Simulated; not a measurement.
# How settings change the result for glassy 77SiO2-6SrO-3MgO-10CaO-3Fe2O3 (mol %) (89 atoms), part 3 of 4

One fixed geometry of glassy 77SiO2-6SrO-3MgO-10CaO-3Fe2O3 (mol %) (89 atoms) is solved on a ladder of settings. A setting counts as converged where the r.m.s. difference of forces stays under 1 % of the r.m.s. force.

Kohn-Sham DFT, PBE, PAW (set soft_2), plane waves.

The cell: 24 Si, 2 Sr, 1 Mg, 3 Ca, 2 Fe and 57 O. The quench rate of 100 K/ps is orders of magnitude faster than experiment. The network of bonds at the start is that of the classical potential that made the cell. Without a Hubbard term or exact exchange, open shells on Fe are likely too delocalised. Only the Γ point is sampled in the main run, in a cell whose shortest periodic width is 11 Å.

So far. Step 5 (K-mesh 2×2×2): Forces differ from the reference by 4.7 meV/Å r.m.s., 0.50 % of their size, within a tolerance of 1 %; the energy by -0.87 meV/atom and the gap by -0.0052 eV. It took 2.8 min and 22 cycles; the reference's time can't be set against it, since the two runs asked for unlike analyses. Step 6 (RPW86 exchange with PBE correlation+rVV10): Forces differ from the reference by 53 meV/Å r.m.s., 5.7 % of their size; the pressure by -0.41 GPa and the gap by -0.066 eV.

### Step 7. Cutoff 600 eV

The basis is enlarged, to see how much basis error the reference still holds. It goes from 420 to 600 eV.

This step: Kohn-Sham DFT, PBE, PAW (set soft_2), plane waves.

File input.yaml:

```yaml
crystal:
  lattice:
    - [10.5227, 0.0, 0.0]
    - [0.0, 10.5227, 0.0]
    - [0.0, 0.0, 10.5227]
  atoms:
    [... the 89 atom lines of step 2 ...]
magnetization:
  spin_polarized: true
kpoints:
  mp_grid: { grid: [1, 1, 1] }
hamiltonian:
  xc: pbe
scf:
  occupations: { method: gaussian, width: 0.025 }
  lower_state_search: "off"
output:
  forces: true
  stress: true
  populations: intrinsic
  dos:
    method: { smearing: { sigma: 0.1 } }
    de: 0.1
    projected: { site_lists: { Ca: [Ca], Fe: [Fe], Mg: [Mg], O: [O], Si: [Si] } }
  eigenvalues: true
basis:
  ecutwfc: "600 eV"
```

The run is started by

```sh
> dft run input.yaml --threads 8 --pin off --max-ram 15872MiB --backend cpu --events-out ev --progress --plain --runs-dir out
```

Numbers of over 12 decimals in the logs are rounded to 6 here.

Log:

```text
[...]
Crystal: 89 atoms, lattice volume = 1165.149 Å³
Basis set: ecut = 600 eV, 38911 PW (Γ), exchange–correlation on 180×180×180 points (8 copies of the dense FFT grid, shifted against one another)
Bands: 359, of which v1, the nominal top of the filled ones, is band 265 counted from 1 (264 counted from 0)
Symmetry: 1 space group operations
[...]
k-points: 1
[...]
Starting moments: Σ|m| = 10 μB on 2 of 89 sites
[...]
SCF iter   1: F=—  HF=-71192.936448 eV  |F-HF|=—  |Δ(HF+E_count)|=         —  Δρ=1.29e-1 (↑1.29e-1 ↓1.29e-1)  dr2=8.09e2  dr2_m=6.37e1  M=-0.205 μB ∫|m|=1.020 μB  β_m=0.30  ethr=3.10e-3  ⟨swp⟩=7.0  Hψ=3418  notcnv=0  defer=158
[...]
SCF iter   3: F=—  HF=-71124.476460 eV  |F-HF|=—  |Δ(HF+E_count)|=    8.42e1  Δρ=4.04e-2 (↑3.73e-2 ↓4.04e-2)  dr2=8.63e1  dr2_m=9.93e-1  M=0.000 μB ∫|m|=6.192 μB  β_m=0.30  ethr=3.10e-3  ⟨swp⟩=4.0  Hψ=1903  notcnv=0  defer=176
[...]
SCF iter  11: F=—  HF=-71112.465704 eV  |F-HF|=—  |Δ(HF+E_count)|=   7.88e-1  Δρ=6.01e-3 (↑3.50e-3 ↓6.01e-3)  dr2=7.10e-1  dr2_m=9.52e-2  M=0.000 μB ∫|m|=9.556 μB  β_m=0.30  ethr=2.39e-4  ⟨swp⟩=2.5  Hψ=1225  notcnv=0  defer=176
[...]
SCF iter  13: F=—  HF=-71113.910184 eV  |F-HF|=—  |Δ(HF+E_count)|=   5.95e-1  Δρ=1.23e-2 (↑4.14e-3 ↓1.23e-2)  dr2=3.08e0  dr2_m=3.18e-1  M=0.000 μB ∫|m|=9.294 μB  β_m=0.42  ethr=1.05e-4  ⟨swp⟩=3.5  Hψ=1239  notcnv=0  defer=177
[...]
SCF iter  24: F=—  HF=-71114.105853 eV  |F-HF|=—  |Δ(HF+E_count)|=   3.41e-8  Δρ=2.96e-6 (↑2.96e-6 ↓1.92e-6)  dr2=2.20e-7  dr2_m=2.08e-8  M=0.000 μB ∫|m|=9.951 μB  β_m=0.63  ethr=2.23e-10  ⟨swp⟩=2.0  Hψ=1068  notcnv=0  defer=177
SCF iter  25: F=-71114.105853 eV  HF=-71114.105853 eV  |F-HF|=4.81e-8  |Δ(HF+E_count)|=   2.49e-8  Δρ=1.67e-6 (↑8.05e-7 ↓1.67e-6)  dr2=6.24e-8  dr2_m=5.28e-9  M=0.000 μB ∫|m|=9.951 μB  ethr=1.89e-11  ⟨swp⟩=18.0  Hψ=5292  notcnv=0
SCF 1 converged in 25 iterations: F = -71114.105853 eV  dr2 = 6.24e-8
[...]
SCF converged after 25 iterations
Magnetization: 0.0000 μB (265.0000 up, 265.0000 down)
Absolute magnetization: 9.9532 μB (∫|ρ↑−ρ↓|, with the PAW one-centre terms)
[...]
Per-site moments (μB) at R_I (Å): [(-3.8135384899082916e-5, 0.654792), (3.923518366467064e-5, 0.638203), (2.330956755745449e-5, 0.636478), (2.0497508056848383e-5, 0.650475), (-3.872334652820629e-6, 0.652805), [...]
Free energy (F): -71114.105853 eV
[...]
Internal energy: -71114.105853 eV  (E = F + TS)
E sigma→0 (E₀):  -71114.105853 eV
Fermi energy:    5.434914 eV
[...]
Σ components = -71114.105853   (vs F -71114.105853, Δ=0.00e0)
--- Forces (eV/Å), atoms counted from 1 ---
  atom   1  Si    -0.15205496    -0.05314442     0.14270720
  atom   2  Si    -1.08706672     1.64168289    -1.97134332
  atom   3  Si    -0.62919979    -0.08155900    -1.34907358
  atom   4  Si    -0.82626290    -0.61231269     1.94083134
[...]
atom  89  O     -0.17911861    -1.20119753     0.37457506
  max |Σ_I F_I| component: 4.03e-5 eV/Å
--- Stress (GPa, compression-positive) ---
        3.818148       1.015691       0.497650
        1.015691       5.847559       0.735436
        0.497652       0.735436       6.308942
  P = ⅓ Tr σ = 5.3249 GPa (53.249 kbar)
--- Band table (eV) ---
[...]
--- intrinsic populations: 89 sites ---
  site symbol       q [e]    m [muB]
     0     Si      2.2463    -0.0001
     1     Si      2.3523     0.0000
     2     Si      2.3267     0.0001
[...]
88      O      6.9214     0.0028
  spilling = 0.000000 (of n_electrons = 530.000000)
```

The job ended after 42 s (8 threads of Intel Xeon Platinum 8488C (Sapphire Rapids), shared host; peak memory 4.2 GiB).

Forces differ from the reference by 0.62 meV/Å r.m.s., 0.067 % of their size, well within a tolerance of 1 %; the energy by -3.6 meV/atom. It took 42 s and 25 cycles; the reference's time can't be set against it, since the two runs asked for unlike analyses.

### Step 8. Support functions medium

With localised support functions most steps grow linearly with size, though the diagonalisation grows faster unless the density matrix is cut; this run measures error and cost at this size. Besides, the program derives a nominal cutoff of 464 eV for this run, against the reference's 420.

This step: Kohn-Sham DFT, PBE, PAW (set soft_2), localised support functions (medium).

input.yaml, the sections that differ from step 7:

```yaml
scf:
  occupations: { method: gaussian, width: 0.025 }
  eigensolver: { kind: { support_functions: { accuracy: medium } } }
  max_iter: 150
  lower_state_search: "off"
output:
  forces: true
  stress: true
  populations: true
  dos:
    method: { smearing: { sigma: 0.15 } }
    de: 0.1
    projected: { site_lists: { Ca: [Ca], Fe: [Fe], Mg: [Mg], O: [O], Si: [Si] } }
# crystal, magnetization, kpoints, hamiltonian: as in step 7
# basis: removed
```

Log:

```text
Warning: scf.eigensolver.kind.support_functions: disabling space-group detection — the functions' gradient is summed over unrotated k-points, so no spatial operation reduces the k-mesh or symmetrises the density; time reversal is kept, so that k and −k are solved as one point where they differ and the mesh holds both, and exact exchange and, on two spinor components, a DFT+U term hold to it where the run has them: [...]
Warning: basis.ecutwfc = 464 eV, auto-derived: no grid that the accuracy of the support functions lays serves the files at the lower one that their records recommend; a deck with other species or settings can derive another value
settings of this run that can trade accuracy for cost: scf.eigensolver.kind.support_functions [...]
no check for spin states of lower energy is made in this run (scf.lower_state_search: off)
[...]
Crystal: 89 atoms, lattice volume = 1165.149 Å³
Basis set: ecut = 464 eV, 26529 PW (Γ), exchange–correlation on 150×150×150 points (8 copies of the dense FFT grid, shifted against one another)
Bands: 324, of which v1, the nominal top of the filled ones, is band 265 counted from 1 (264 counted from 0)
Symmetry: 1 space group operations
k-points: 1
[...]
Starting moments: Σ|m| = 10 μB on 2 of 89 sites
Other spin states: not tried
[...]
SCF iter   1: F=—  HF=-71134.126480 eV  |F-HF|=—  |Δ(HF+E_count)|=         —  Δρ=1.30e-1 (↑1.30e-1 ↓1.30e-1)  dr2=8.01e2  dr2_m=6.49e1  M=-0.170 μB ∫|m|=0.925 μB  β_m=0.30  ethr=1.00e-1
[...]
SCF iter   2: F=—  HF=-71157.455111 eV  |F-HF|=—  |Δ(HF+E_count)|=    2.33e1  Δρ=1.25e-1 (↑8.70e-2 ↓1.25e-1)  dr2=6.17e2  dr2_m=1.85e1  M=2.000 μB ∫|m|=3.600 μB  β_m=0.30  ethr=1.00e-1
[...]
SCF iter  10: F=—  HF=-71047.995320 eV  |F-HF|=—  |Δ(HF+E_count)|=         —  Δρ=2.20e-2 (↑2.20e-2 ↓2.18e-2)  dr2=1.09e1  dr2_m=6.75e-2  M=0.000 μB ∫|m|=9.825 μB  β_m=0.30  ethr=5.84e-4
[...]
SCF iter  11: F=—  HF=-71112.069267 eV  |F-HF|=—  |Δ(HF+E_count)|=    6.41e1  Δρ=1.01e-2 (↑1.01e-2 ↓9.96e-3)  dr2=3.33e0  dr2_m=1.02e-2  M=0.000 μB ∫|m|=9.930 μB  β_m=0.30  ethr=5.84e-4
[...]
SCF iter  25: F=—  HF=-71114.180195 eV  |F-HF|=—  |Δ(HF+E_count)|=   9.57e-4  Δρ=1.13e-5 (↑9.42e-6 ↓1.13e-5)  dr2=3.67e-6  dr2_m=1.20e-7  M=0.000 μB ∫|m|=9.954 μB  β_m=0.30  ethr=1.41e-9  κ⁻¹=3.1e-5(r=8)
SCF iter  26: F=-71114.181991 eV  HF=-71114.181992 eV  |F-HF|=8.80e-7  |Δ(HF+E_count)|=   1.80e-3  Δρ=6.13e-6 (↑6.13e-6 ↓6.07e-6)  dr2=1.71e-6  dr2_m=1.20e-8  M=0.000 μB ∫|m|=9.954 μB  ethr=6.92e-10
SCF 1 converged in 26 iterations: F = -71114.206940 eV  dr2 = 1.71e-6
[...]
output.dos: on the support functions the solved levels are converged up to 6.035 eV from the Fermi level, so that the curves end at 5.232 eV, below the run's highest bands: a larger scf.n_extra_bands or scf.max_iter (beside forces or a stress its default or more) can extend them
this state was not tested for a lower state beside it, because the mixer in use, unlike msr1, does not test its closes by its own steps (another_mixer; see scf.mixing.algorithm and scf.lower_state_search)
SCF converged after 26 iterations
Magnetization: 0.0000 μB (265.0000 up, 265.0000 down)
Absolute magnetization: 9.9555 μB (∫|ρ↑−ρ↓|, with the PAW one-centre terms)
[...]
Per-site moments (μB) at R_I (Å): [(-3.831131689358788e-5, 0.654792), (3.837052387868328e-5, 0.638203), (2.4782962646847236e-5, 0.636478), (2.17750206416773e-5, 0.650475), (-4.62741836873712e-6, 0.652805), [...]
Free energy (F): -71114.206940 eV
[...]
Internal energy: -71114.206940 eV  (E = F + TS)
E sigma→0 (E₀):  -71114.206940 eV
Fermi energy:    5.435538 eV
[...]
Σ components = -71114.206940   (vs F -71114.206940, Δ=0.00e0)
--- Forces (eV/Å), atoms counted from 1 ---
  atom   1  Si    -0.15245761    -0.05312075     0.14291625
  atom   2  Si    -1.08706863     1.64261515    -1.97231566
  atom   3  Si    -0.62922638    -0.08148960    -1.34956587
  atom   4  Si    -0.82663082    -0.61283041     1.94127286
[...]
atom  89  O     -0.17933747    -1.20109607     0.37488687
  max |Σ_I F_I| component: 2.42e-3 eV/Å
--- Stress (GPa, compression-positive) ---
        3.812296       1.016077       0.497649
        1.016078       5.842254       0.736058
        0.497650       0.736057       6.303433
  P = ⅓ Tr σ = 5.3193 GPa (53.193 kbar)
--- Band table (eV) ---
[...]
guard bands above this table: 22 of the run's 324 bands (output.publish_guard_bands: true publishes all)
--- Löwdin populations: 89 sites ---
  site symbol       q [e]    m [muB]
     0     Si      2.2275    -0.0001
     1     Si      2.3328     0.0000
     2     Si      2.3087     0.0001
[...]
88      O      6.8204     0.0028
  spilling = 0.012686 (of n_electrons = 530.000000)
[...]
```

Run time: 3.1 min. Hardware: 8 threads; peak memory 3.8 GiB; 24 min of CPU time.

The program notes that the band table was not solved further than the SCF left it, the stability of the SCF solution was not settled and it switched symmetry off.

Keys that differ from the reference: support_functions.accuracy = "medium" and scf.max_iter = 150.

Forces differ from the reference by 0.72 meV/Å r.m.s., 0.077 % of their size, well within a tolerance of 1 %; the energy by -4.7 meV/atom. It took 3.1 min and 26 cycles; the reference's time can't be set against it, since the two runs asked for unlike analyses.

### Step 9. Changed: hamiltonian.xc = "pbesol"

PBEsol restores the gradient expansion of exchange for slowly varying densities and usually gives shorter bonds in solids than PBE. Changed here: hamiltonian.xc = "pbesol".

This step: Kohn-Sham DFT, PBEsol, PAW (set soft_2), plane waves.

input.yaml, the sections that differ from step 8:

```yaml
hamiltonian:
  xc: pbesol
scf:
  occupations: { method: gaussian, width: 0.025 }
  lower_state_search: "off"
output:
  forces: true
  stress: true
  populations: true
  dos:
    method: { smearing: { sigma: 0.15 } }
    de: 0.1
    projected: { site_lists: { Ca: [Ca], Fe: [Fe], Mg: [Mg], O: [O], Si: [Si] } }
  eigenvalues: true
# crystal, magnetization, kpoints: as in step 8
```

Log:

```text
[...]
Crystal: 89 atoms, lattice volume = 1165.149 Å³
Basis set: ecut = 420 eV, 22887 PW (Γ), exchange–correlation on 144×144×144 points (8 copies of the dense FFT grid, shifted against one another)
Bands: 359, of which v1, the nominal top of the filled ones, is band 265 counted from 1 (264 counted from 0)
Symmetry: 1 space group operations
[...]
k-points: 1
[...]
Starting moments: Σ|m| = 10 μB on 2 of 89 sites
[...]
SCF iter   1: F=—  HF=-70223.060885 eV  |F-HF|=—  |Δ(HF+E_count)|=         —  Δρ=1.27e-1 (↑1.26e-1 ↓1.27e-1)  dr2=7.89e2  dr2_m=6.36e1  M=-0.183 μB ∫|m|=1.101 μB  β_m=0.30  ethr=3.10e-3  ⟨swp⟩=7.0  Hψ=3419  notcnv=0  defer=150
[...]
SCF iter   3: F=—  HF=-70158.221010 eV  |F-HF|=—  |Δ(HF+E_count)|=    8.26e1  Δρ=3.93e-2 (↑3.66e-2 ↓3.93e-2)  dr2=8.31e1  dr2_m=9.66e-1  M=0.000 μB ∫|m|=6.207 μB  β_m=0.30  ethr=3.10e-3  ⟨swp⟩=3.0  Hψ=1643  notcnv=0  defer=176
[...]
SCF iter  11: F=—  HF=-70146.199176 eV  |F-HF|=—  |Δ(HF+E_count)|=    1.04e0  Δρ=1.42e-2 (↑3.07e-3 ↓1.42e-2)  dr2=3.13e0  dr2_m=5.62e-1  M=0.000 μB ∫|m|=9.044 μB  β_m=0.30  ethr=2.34e-4  ⟨swp⟩=2.5  Hψ=1227  notcnv=0  defer=176
[...]
SCF iter  13: F=—  HF=-70147.147896 eV  |F-HF|=—  |Δ(HF+E_count)|=   1.62e-1  Δρ=4.40e-3 (↑2.03e-3 ↓4.40e-3)  dr2=3.52e-1  dr2_m=4.43e-2  M=0.000 μB ∫|m|=9.936 μB  β_m=0.30  ethr=2.34e-4  ⟨swp⟩=3.0  Hψ=1375  notcnv=0  defer=176
[...]
SCF iter  23: F=—  HF=-70147.698394 eV  |F-HF|=—  |Δ(HF+E_count)|=   1.61e-6  Δρ=3.60e-6 (↑3.29e-6 ↓3.60e-6)  dr2=6.71e-7  dr2_m=1.91e-8  M=0.000 μB ∫|m|=9.951 μB  β_m=0.71  ethr=5.30e-10  ⟨swp⟩=2.0  Hψ=1065  notcnv=0  defer=177
SCF iter  24: F=-70147.698394 eV  HF=-70147.698394 eV  |F-HF|=7.32e-8  |Δ(HF+E_count)|=   6.40e-7  Δρ=1.12e-6 (↑1.12e-6 ↓9.37e-7)  dr2=6.62e-8  dr2_m=1.55e-9  M=0.000 μB ∫|m|=9.951 μB  ethr=1.89e-11  ⟨swp⟩=16.0  Hψ=5449  notcnv=0
SCF 1 converged in 24 iterations: F = -70147.698394 eV  dr2 = 6.62e-8
[...]
SCF converged after 24 iterations
Magnetization: 0.0000 μB (265.0000 up, 265.0000 down)
Absolute magnetization: 9.9532 μB (∫|ρ↑−ρ↓|, with the PAW one-centre terms)
[...]
Per-site moments (μB) at R_I (Å): [(-3.9721600097920034e-5, 0.654792), (3.850169663437847e-5, 0.638203), (2.2882232475712145e-5, 0.636478), (1.9918069263213605e-5, 0.650475), (-4.280598172305196e-6, 0.652805), [...]
Free energy (F): -70147.698394 eV
[...]
Internal energy: -70147.698394 eV  (E = F + TS)
E sigma→0 (E₀):  -70147.698394 eV
Fermi energy:    5.321800 eV
[...]
Σ components = -70147.698394   (vs F -70147.698394, Δ=0.00e0)
--- Forces (eV/Å), atoms counted from 1 ---
  atom   1  Si    -0.18180717    -0.02616945     0.13800717
  atom   2  Si    -1.11390769     1.62581006    -2.01210734
  atom   3  Si    -0.62231561    -0.04769086    -1.36546343
  atom   4  Si    -0.79110365    -0.62610710     1.94603387
[...]
atom  89  O     -0.19336589    -1.09466189     0.37684239
  max |Σ_I F_I| component: 1.38e-4 eV/Å
--- Stress (GPa, compression-positive) ---
        0.666483       1.012980       0.489604
        1.012980       2.590484       0.785571
        0.489604       0.785571       3.144966
  P = ⅓ Tr σ = 2.1340 GPa (21.340 kbar)
--- Band table (eV) ---
[...]
--- Löwdin populations: 89 sites ---
  site symbol       q [e]    m [muB]
     0     Si      2.2534    -0.0001
     1     Si      2.3586     0.0000
     2     Si      2.3355     0.0000
[...]
88      O      6.8057     0.0028
  spilling = 0.012907 (of n_electrons = 530.000000)
```

Elapsed: 19 s, on 8 threads; peak memory 2.6 GiB.

Forces differ from the reference by 58 meV/Å r.m.s., 6.2 % of their size; the pressure by -3.2 GPa and the gap by -0.017 eV.

### Step 10. What each setting buys

Each row is set against the plane-wave reference (Kohn-Sham DFT, PBE, PAW (set soft_2), plane waves; r.m.s. force component 0.930 eV/Å). Energies are set beside the reference only for runs with its functional, potentials and electron count. The program adds a Pulay correction for the finite basis to its stress, so pressure follows the cutoff otherwise than in a code without one. Times are for 8 threads of Intel Xeon Platinum 8488C (Sapphire Rapids), shared host. The reference's time includes ELF and grids, which some other runs skip.

```tsv
run	Δ force, r.m.s. (meV/Å)	share of r.m.s. force (%)	Δ energy (meV/atom)	Δ pressure (GPa)	Δ gap (eV)	cycles	time	host memory (GiB)	moment (μB)
reference	-	-	-	-	-	22	27 s	2.6	0.0
own harder PAW set (930 eV)	4.90	0.527	-	-0.0827	0.0022	22	77 s	8.2	0.0
functional RPBE	62.8	6.75	-	3.43	0.0448	21	25 s	2.6	0.0
k-mesh 2×2×2	4.67	0.502	-0.867	0.0054	-0.0052	22	2.8 min	12	0.0
rPW86 exchange with PBE correlation+rVV10	52.7	5.67	-	-0.408	-0.0663	27	38 s	3.0	0.0
cutoff 600 eV	0.621	0.0668	-3.55	0.0015	1.0e-4	25	42 s	4.2	0.0
support functions medium	0.721	0.0775	-4.69	-0.0041	7.0e-4	26	3.1 min	3.8	0.0
hamiltonian.xc = "pbesol"	57.6	6.20	-	-3.19	-0.0165	24	19 s	2.6	0.0
```

(Continued in part 4 of 4.)

[Logs are printed without paths, hosts, clocks, repeated set-up lines and the standing remarks that a program may print on its own settings, such as how far it seeks lower states.]

[Hosts, paths, dates, database ids (printed as entryN), source tags and the programs' standing remarks are cut or masked in the printed files.]
